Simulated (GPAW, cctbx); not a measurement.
# Bonding in Al2Pt as X-rays see it

Question: by how much does bonding change the X-ray structure factors of Al2Pt, how firmly does DFT give the change, and what does a routine refinement make of it?

The structure was built from the fluorite structure type, with a starting volume within about 10 % of a database entry's, and then relaxed; it need not be the stable form. All numbers below are calculated.

**1. Find the equilibrium geometry**

The density hangs on the geometry, so cell and atoms are relaxed first, with the symmetry held. The cutoff is set higher than for the density because stress converges slowly with plane waves.

Settings: GPAW 26.7.0, PBE, 570 eV, 6×6×6 k-points, Fermi–Dirac width 0.1 eV, BFGS to 0.03 eV/Å.

```text
cell
1.0
     0.000000000    2.841211742    2.841211742
     2.841211742    0.000000000    2.841211742
     2.841211742    2.841211742    0.000000000
Pt Al
1 2
Direct
0.000000000 0.000000000 0.000000000
0.250000000 0.250000000 0.250000000
0.750000000 0.750000000 0.750000000
```

```console
$ OMP_NUM_THREADS=1 mpirun -n 4 gpaw python run.py > gpaw.log
```

```text
BFGS:    0      -16.056503        2.327116
BFGS:    1      -16.257228        1.701991
BFGS:    2      -16.511508        0.219472
BFGS:    3      -16.516485        0.025972
cell  4.2060 4.2060 4.2060  60.00 60.00 60.00
volume 52.615 A^3, largest force 0.000 eV/A, largest stress 0.24 GPa
```

The cell moved far, while the k-mesh and basis were chosen for the start, so the final shape may be somewhat biased.

After 3 steps the volume has changed by +14.7 % and the energy by -0.460 eV; the largest stress left is 0.24 GPa. It took 26 s on 4 cores of Arm Neoverse N1 (shared host), peak memory 0.74 GiB.

Relaxed structure: Fm-3m (no. 225), a = 5.9482 Å, b = 5.9482 Å, c = 5.9482 Å, α = 90.00°, β = 90.00°, γ = 90.00°.

| atom | mult. | x | y | z |
| --- | --- | --- | --- | --- |
| Pt1 | 4 | 0 | 0 | 0 |
| Al1 | 8 | 1/4 | 3/4 | 3/4 |

**2. The all-electron density**

X-rays see the whole electron density, so the PAW density is rebuilt with its core regions. Subtracting spherical free atoms from the same code cancels the cores and leaves the deformation density Δρ, the part due to bonding.

Settings: PBE, 450 eV, 7×7×7 k-points, Fermi–Dirac width 0.1 eV; primitive cell of 3 atoms.

```console
$ OMP_NUM_THREADS=1 mpirun -n 4 gpaw python run.py > gpaw.log
```

```text
|iter:   1|       0s |  -17.270100 | +0.36 |       |
|iter:   2|       0s |  -17.029593 | -1.91 | -0.98 |
|iter:   3|       1s |  -16.503771 | -1.40 | -1.04 |
...
|iter:   8|       3s |  -16.472611c| -6.76 | -3.99 |
|iter:   9|       3s |  -16.472612c| -7.04 | -4.25c|
|iter:  10|       4s |  -16.472612c| -8.20c| -5.48c|
```

```text
grid (42, 42, 42)  electrons 104.000  moved by bonding 0.756 e
deformation density beyond 0.5 A of the nuclei: max 0.074, min -0.241 e/A^3
atom        x       y       z   Voronoi charge  moment
Pt1    0.0000  0.0000  0.0000     -0.063       0.00
Al2    0.2500  0.2500  0.2500      0.031       0.00
Al3    0.7500  0.7500  0.7500      0.031       0.00
mean inner potential of superposed free atoms 20.533 V
total magnetic moment 0.000 muB
```

Deformation density in a plane through the shortest contact of the Pt atom at the origin, in 0.01 e/Å³ (clipped at ±99); x from -1.6 to 4.2 Å, y from 2.4 down to -2.4 Å:

```text
 -1   .   .   .  -7  -4  -2  -2  -2  -2  -2  -2  -3  -6  -4   .
 -1  -4   .  -3  -4  -2  -1  -2  -2  -2  -2  -2  -2  -4  -5   .
  0  -2   0   3   3   2   1   0  -1  -2  -2  -1   0   1  -2  -5
  2   3   6   7   5   3   3   1   0  -2  -4  -2   1   2   1  -2
  3   5   4  -2  -7  -2   1   4   2  -3  -7  -6  -3   0   0  -1
  3   6  -2 -19   .  -3  -4   4   5  -2  -4   .  -5  -4  -2  -2
  4   7  -6   .   .   . -15   4   6  -1   .   .   .  -7  -4  -2
  3   6  -1  -8   . -20  -6   5   5  -2  -4   .  -4  -4  -2  -1
  1   3   2  -1  -6  -4   2   6   4   0  -2   0   2   3   2   1
 -1   1   2   3   4   7   7   4   2   2   3   6   7   5   3   2
 -2  -1   0   2   3   3   1  -2  -1   3   5   4  -1  -5  -1   1
 -2  -2  -1  -2  -3  -4  -2  -3  -3   4   6  -2 -19   .  -5  -3
 -2  -2  -2  -3  -6  -5   .   .  -2   5   6  -8   .   .   . -12
```

Atoms in or within 0.15 Å of the plane: Pt (3.4, -2.4), Pt (0.0, 0.0), Al (2.6, 0.0), Al (-0.9, 2.4), Al (0.9, -2.4) Å. Dots mark points within about 0.45 Å of a nucleus; large values next to them are atomic features.

Pt gains most (-0.06 e) and Al loses most (+0.03 e), as electronegativity suggests. Along the shortest contact from the Pt atom at the map's origin, Pt–Al at 2.58 Å, Δρ is +0.07 e/Å³ at the midpoint: little piles up between the atoms, as is usual in a metallic crystal, which this run finds. At the midpoints of other shortest contacts it is +0.02 (Al–Al, 2.97 Å) e/Å³. Point values carry grid noise of about 0.01 e/Å³. The run needed 10 iterations, 11 s.

**3. From the density to structure factors**

The Fourier components of Δρ, added to those of the free atoms, give the static X-ray structure factors; the Mott–Bethe relation turns them into the Fourier components V of the potential that fast electrons feel.

```text
static structure factors of the conventional cell: F in electrons, V (Mott-Bethe) in volts
   h  k  l      d  |F| table  |F| free   |F| DFT   change   |V| free  |V| DFT  change %
   1  1  1  3.4342   282.768   282.539   282.654    0.115     7.567    7.538     -0.4
   0  2  0  2.9741   197.869   197.532   197.257   -0.274     2.017    2.070      2.6
   0  2  2  2.1030   322.081   321.853   320.390   -1.463     9.068    9.209      1.6
   1  3  1  1.7934   240.627   240.360   239.396   -0.964     5.019    5.086      1.3
   2  2  2  1.7171   173.208   173.057   172.813   -0.244     2.244    2.260      0.7
   0  4  0  1.4870   283.986   283.536   283.453   -0.083     6.380    6.384      0.1
   1  3  3  1.3646   216.174   215.961   216.219    0.258     3.895    3.885     -0.3
   0  4  2  1.3301   157.459   157.460   157.341   -0.120     1.947    1.952      0.2
   2  4  2  1.2142   257.850   257.585   257.923    0.338     5.086    5.075     -0.2
   3  3  3  1.1447   198.839   198.826   198.821   -0.005     3.230    3.230      0.0
   1  5  1  1.1447   198.839   198.826   199.057    0.231     3.230    3.223     -0.2
   0  4  4  1.0515   237.813   237.706   238.022    0.316     4.293    4.286     -0.2
   1  5  3  1.0054   185.632   185.692   185.829    0.137     2.781    2.778     -0.1
   2  4  4  0.9914   139.011   139.210   139.177   -0.033     1.472    1.473      0.0
```

The largest X-ray change is -1.46 e on 022, 0.5 % of |F|. For electrons V goes as (Z − F)/g², so a change of F counts against Z − F, which is small at low angle and wherever the atoms' terms cancel: |V| of 020 moves by +2.6 % (2.02 to 2.07 V) against -0.1 % in |F|. The tabulated Hartree–Fock atoms differ from the free DFT atoms by up to 0.45 e, so the choice of reference atom matters too.

**4. How cheap can the run be?**

Cutoff and k-mesh: one is changed at a time, to find what the result needs.

```csv
run,ΔF 022 (e),ΔF 131 (e),ΔF 242 (e),q(Pt) (e),moved (e),time
450 eV 7×7×7,-1.463,-0.964,+0.338,-0.063,0.756,11 s
250 eV 7×7×7,-1.505,-0.983,+0.408,-0.087,0.819,7.1 s
350 eV 7×7×7,-1.471,-0.967,+0.344,-0.087,0.765,8.6 s
750 eV 7×7×7,-1.463,-0.961,+0.340,-0.108,0.768,16 s
450 eV 2×2×2,-1.625,-1.024,+0.366,-0.051,0.832,7.7 s
450 eV 4×4×4,-1.434,-0.950,+0.328,-0.067,0.744,8.5 s
```

Within 0.03 e of the base on all three: 450 eV 4×4×4, 350 eV 7×7×7 and 750 eV 7×7×7. The largest error, 0.162 e, comes with 450 eV 2×2×2. The moved charge is off by up to 10 % among these runs. Times are from shared hosts.

**5. What a spherical-atom refinement makes of it**

Routine crystallography fits spherical atoms. To see the bias, intensities are simulated from tabulated atoms plus the DFT change ΔF, so that bonding alone can misfit (3478 reflections of the full sphere, merged to the counts below, to 0.4 Å, 1.5 % proportional noise plus counting noise, assumed isotropic U as listed, Δρ smeared by the mean U) and refined with cctbx over different ranges.

```
                    range  data      R1  GooF  U Pt1 (true 0.0042)  U Al1 (true 0.0079)  largest shift (Å)  Δρ max, min (e/Å³)
                 all data   121  0.0018  0.90               0.0042               0.0079             0.0000         0.14, -0.23
 low resolution, d > 0.84    19  0.0022  1.10               0.0041               0.0077             0.0000         0.13, -0.10
     high order, d < 0.75    96  0.0017  0.85               0.0042               0.0079             0.0000         0.20, -0.19
occupancies free, d > 0.7    31  0.0020  1.11               0.0042               0.0078             0.0000         0.11, -0.15
```

With all data GooF is 0.90, so at this noise the bonding hardly shows; the top residual peak, near noise level, lies 1.95 Å from Al and 1.95 Å from Al. No U is off by more than 3 s.u. at low resolution. Symmetry fixes every coordinate, so the shifts are zero by construction. With Pt1 held at 1 and the scale free, the other occupancies refine to Al1 1.001(0.005), within three s.u. of full.

**6. Answer**

Bonding moves 0.76 e in the primitive cell of Al2Pt and changes the structure factors of the conventional cell in the table above by at most 1.46 e (022, 0.5 %). The shortest bond, Pt–Al, has Δρ = +0.07 e/Å³ at its midpoint, with no localised bond charge. Within 0.03 e of the base on all three: 450 eV 4×4×4, 350 eV 7×7×7 and 750 eV 7×7×7. The largest error, 0.162 e, comes with 450 eV 2×2×2. The moved charge is off by up to 10 % among these runs. With all data GooF is 0.90, so at this noise the bonding hardly shows. Limits: static density, frozen cores, no spin–orbit coupling.

[Outputs are excerpts: Python notices, other lines and further rows are left out; steps that failed or that the build refused (PBEsol, TPSS) are not shown.]

[Logs are printed without paths, hosts, clocks, repeated set-up lines and the standing remarks that a program may print on its own settings, such as how far it seeks lower states.]
